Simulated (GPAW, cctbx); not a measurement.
# Bonding in NaWO3 as X-rays see it

Question: by how much does bonding change the X-ray structure factors of NaWO3, how firmly does DFT give the change, and what does a routine refinement make of it?

The structure was built from the perovskite structure type, with a starting volume within about 10 % of a database entry's, and then relaxed; it need not be the stable form. All numbers below are calculated.

## Step 1: Relax the structure

The density hangs on the geometry, so cell and atoms are relaxed first, with the symmetry held. The cutoff is set higher than for the density because stress converges slowly with plane waves.

Settings: GPAW 26.7.0, PBE, 900 eV, 4×4×4 k-points, Fermi–Dirac width 0.05 eV, BFGS to 0.03 eV/Å.

```text
cell
1.0
     4.009381887    0.000000000    0.000000000
     0.000000000    4.009381887    0.000000000
     0.000000000    0.000000000    4.009381887
Na W O
1 1 3
Direct
0.000000000 0.000000000 0.000000000
0.500000000 0.500000000 0.500000000
0.000000000 0.500000000 0.500000000
0.500000000 0.000000000 0.500000000
0.500000000 0.500000000 0.000000000
```

```console
$ OMP_NUM_THREADS=1 mpirun -n 4 gpaw python run.py > gpaw.log
```

```text
BFGS:    0      -38.755358        1.020143
BFGS:    1      -38.797454        0.906312
BFGS:    2      -38.942589        0.100219
BFGS:    3      -38.944219        0.007521
cell  3.9150 3.9150 3.9150  90.00 90.00 90.00
volume 60.008 A^3, largest force 0.000 eV/A, largest stress 0.10 GPa
```

After 3 steps the volume has changed by -6.9 % and the energy by -0.189 eV; the largest stress left is 0.10 GPa. It took 32 s on 4 cores of Arm Neoverse V1 (shared host), peak memory 0.79 GiB.

Relaxed structure: Pm-3m (no. 221), a = 3.9150 Å, b = 3.9150 Å, c = 3.9150 Å, α = 90.00°, β = 90.00°, γ = 90.00°.

```csv
atom,mult.,x,y,z
W1,1,1/2,1/2,1/2
Na1,1,0,0,0
O1,3,0,1/2,1/2
```

## Step 2: The all-electron density

X-rays see the whole electron density, so the PAW density is rebuilt with its core regions. Subtracting spherical free atoms from the same code cancels the cores and leaves the deformation density Δρ, the part due to bonding.

Settings: PBE, 550 eV, 5×5×5 k-points, Fermi–Dirac width 0.05 eV; primitive cell of 5 atoms.

```console
$ OMP_NUM_THREADS=1 mpirun -n 4 gpaw python run.py > gpaw.log
```

```text
|iter:   1|       0s |  -43.237521 | -0.15 |       |
|iter:   2|       1s |  -41.788048 | -1.82 | -0.88 |
|iter:   3|       1s |  -38.511325 | -0.65 | -0.95 |
...
|iter:   7|       3s |  -38.464073c| -5.59 | -3.18 |
|iter:   8|       4s |  -38.464075c| -7.03 | -3.97 |
|iter:   9|       4s |  -38.464076c| -8.19c| -4.54c|
```

```text
grid (48, 48, 48)  electrons 109.000  moved by bonding 1.267 e
deformation density beyond 0.5 A of the nuclei: max 0.277, min -0.178 e/A^3
atom        x       y       z   Voronoi charge  moment
W 1    0.5000  0.5000  0.5000      0.564       0.00
Na2    0.0000  0.0000  0.0000      0.341       0.00
O 3    0.0000  0.5000  0.5000     -0.302       0.00
O 4    0.5000  0.0000  0.5000     -0.302       0.00
O 5    0.5000  0.5000  0.0000     -0.302       0.00
mean inner potential of superposed free atoms 18.577 V
total magnetic moment 0.000 muB
```

Deformation density in a plane through the shortest contact of the W atom at the origin, in 0.01 e/Å³ (clipped at ±99); x from -1.6 to 3.6 Å, y from 2.4 down to -2.4 Å:

```text
 -2  -2   2  11  21  20  15   5  -1  -2  -2  -2  -2   0   7  19
 -2  -1   4  11   .   .   9   5   0  -2  -2  -3  -2   1   6   .
 -2  -1   3  11   .   .  15   5  -1  -2  -2  -2  -2   0   7  16
 -1  -2  -1   6  15  17   9   0  -2  -1  -1  -1  -2  -2   3  12
  5   2  -5 -10 -12 -13 -11  -7  -1   5   5   5   4  -3  -8 -11
 16  13  -6 -10   0   .  -6 -11   9  18   .  11  16   3 -12  -2
  .  21  -6 -15   .   .  -7 -13  15  21   .   .  28   7 -17   .
 16  13  -6 -10   0   .  -6 -11   9  18   .  11  16   3 -12  -2
  5   2  -5 -10 -12 -13 -11  -7  -1   5   5   5   4  -3  -8 -11
 -1  -2  -1   6  15  17   9   0  -2  -1  -1  -1  -2  -2   3  12
 -2  -1   3  11   .   .  15   5  -1  -2  -2  -2  -2   0   7  16
 -2  -1   4  11   .   .   9   5   0  -2  -2  -3  -2   1   6   .
 -2  -2   2  11  21  20  15   5  -1  -2  -2  -2  -2   0   7  19
```

Atoms in or within 0.15 Å of the plane: W (0.0, 0.0), O (2.0, 0.0), O (0.0, 2.0), O (0.0, -2.0) Å. Dots mark points within about 0.45 Å of a nucleus; large values next to them are atomic features.

O gains most (-0.30 e) and W loses most (+0.56 e); O is the most electronegative element, but the order of the others doesn't follow electronegativity. Such charges fall far short of formal ones, since overlapping free atoms already put density on their neighbours. Along the shortest contact from the W atom at the map's origin, W–O at 1.96 Å, Δρ is +0.01 e/Å³ at the midpoint and highest, +0.27, 1.38 Å from W (points within 0.5 Å of a nucleus left out): little sits at the middle, as in a polar contact, whose build-up shifts to the more electronegative atom. At the midpoints of other shortest contacts it is -0.01 (Na–O, 2.77 Å), -0.03 (O–O, 2.77 Å) and -0.03 (W–Na, 3.39 Å) e/Å³. Point values carry grid noise of about 0.01 e/Å³. The run needed 9 iterations, 9.9 s.

## Step 3: From the density to structure factors

The Fourier components of Δρ, added to those of the free atoms, give the static X-ray structure factors; the Mott–Bethe relation turns them into the Fourier components V of the potential that fast electrons feel.

```text
static structure factors of the conventional cell: F in electrons, V (Mott-Bethe) in volts
   h  k  l      d  |F| table  |F| free   |F| DFT   change   |V| free  |V| DFT  change %
   0  1  0  3.9150    65.304    65.236    65.404    0.168     6.748    6.552     -2.9
   0  1  1  2.7683    66.543    66.512    66.034   -0.478     6.140    6.419      4.6
   1  1  1  2.2603    37.138    37.185    36.344   -0.841     0.708    1.037     46.3
   0  2  0  1.9575    80.323    80.090    80.602    0.511     8.462    8.312     -1.8
   0  2  1  1.7508    53.737    53.634    53.730    0.095     4.066    4.044     -0.5
   1  2  1  1.5983    57.490    57.350    57.263   -0.087     3.834    3.851      0.4
   0  2  2  1.3842    67.687    67.594    67.692    0.098     6.060    6.045     -0.2
   1  2  2  1.3050    47.679    47.654    47.639   -0.015     3.037    3.039      0.1
   0  3  0  1.3050    47.679    47.654    47.885    0.231     3.037    3.007     -1.0
   0  3  1  1.2380    51.405    51.340    51.503    0.163     3.004    2.985     -0.6
   1  3  1  1.1804    34.191    34.147    34.244    0.097     0.516    0.506     -2.0
   2  2  2  1.1302    59.707    59.708    59.716    0.008     4.809    4.808     -0.0
   0  3  2  1.0858    43.574    43.577    43.663    0.087     2.470    2.462     -0.3
   1  3  2  1.0463    46.878    46.836    46.890    0.054     2.522    2.518     -0.2
```

The largest X-ray change is -0.84 e on 111, 2.3 % of |F|. For electrons V goes as (Z − F)/g², so a change of F counts against Z − F, which is small at low angle and wherever the atoms' terms cancel: |V| of 111 moves by +46.3 % (0.71 to 1.04 V) against -2.3 % in |F|. The tabulated Hartree–Fock atoms differ from the free DFT atoms by up to 0.23 e, so the choice of reference atom matters too.

## Step 4: The functional ladder

The same geometry is run with other functionals, to see whether the bonding signal is larger than the spread between approximations. Free atoms are LDA for LDA and PBE otherwise. Any other changed setting is in the row's label.

| run | ΔF 111 (e) | ΔF 020 (e) | ΔF 011 (e) | q(O) (e) | moved (e) | time |
| --- | --- | --- | --- | --- | --- | --- |
| PBE | -0.841 | +0.511 | -0.478 | -0.302 | 1.267 | 9.9 s |
| LDA | -0.795 | +0.470 | -0.466 | -0.293 | 1.201 | 9.3 s |
| RPBE | -0.866 | +0.534 | -0.479 | -0.306 | 1.300 | 10 s |

At the base's settings ΔF(111) spans -0.866 to -0.795 e, a spread of 8 % of the PBE value; over the three listed reflections the spread is at most 13 %, so sign and size hold across the functionals. Times are from shared hosts.

## Step 5: What a spherical-atom refinement makes of it

Routine crystallography fits spherical atoms. To see the bias, intensities are simulated from tabulated atoms plus the DFT change ΔF, so that bonding alone can misfit (2006 reflections of the full sphere, merged to the counts below, to 0.5 Å, 0.5 % proportional noise plus counting noise, assumed isotropic U as listed, Δρ smeared by the mean U) and refined with cctbx over different ranges.

```csv
range,data,R1,GooF,U W1 (true 0.0028),U Na1 (true 0.0053),U O1 (true 0.0057),largest shift (Å),"Δρ max, min (e/Å³)"
all data,76,0.0020,2.14,0.0028,0.0053,0.0056,0.0000,"0.22, -0.18"
"low resolution, d > 0.84",22,0.0034,3.82,0.0028,0.0054,0.0056,0.0000,"0.27, -0.11"
"high order, d < 0.75",46,0.0010,0.97,0.0028,0.0053,0.0056,0.0000,"0.06, -0.08"
"occupancies free, d > 0.7",33,0.0020,2.28,0.0028,0.0059,0.0075,0.0000,"0.16, -0.18"
```

With all data GooF is 2.14, so the misfit of spherical atoms stands above the noise; the top residual peak lies 0.54 Å from O and 1.42 Å from W. No U is off by more than 3 s.u. at low resolution. Symmetry fixes every coordinate, so the shifts are zero by construction. With W1 held at 1 and the scale free, the other occupancies refine to Na1 1.010(0.008) and O1 1.042(0.008), on sites that are all full: they absorb part of the misfit, and only ratios to the fixed site mean anything.

## Step 6: Answer

Bonding moves 1.27 e in the primitive cell of NaWO3 and changes the structure factors of the conventional cell in the table above by at most 0.84 e (111, 2.3 %). The shortest bond, W–O, has Δρ = +0.01 e/Å³ at its midpoint, low for a shared bond; with the charge transfer this is a polar contact. At the base's settings ΔF(111) spans -0.866 to -0.795 e, a spread of 8 % of the PBE value; over the three listed reflections the spread is at most 13 %, so sign and size hold across the functionals. With all data GooF is 2.14, so the misfit of spherical atoms stands above the noise. Limits: static density, frozen cores, no spin–orbit coupling.

[Outputs are excerpts: Python notices, other lines and further rows are left out; steps that failed or that the build refused (PBEsol, TPSS) are not shown.]

[Logs are printed without paths, hosts, clocks, repeated set-up lines and the standing remarks that a program may print on its own settings, such as how far it seeks lower states.]
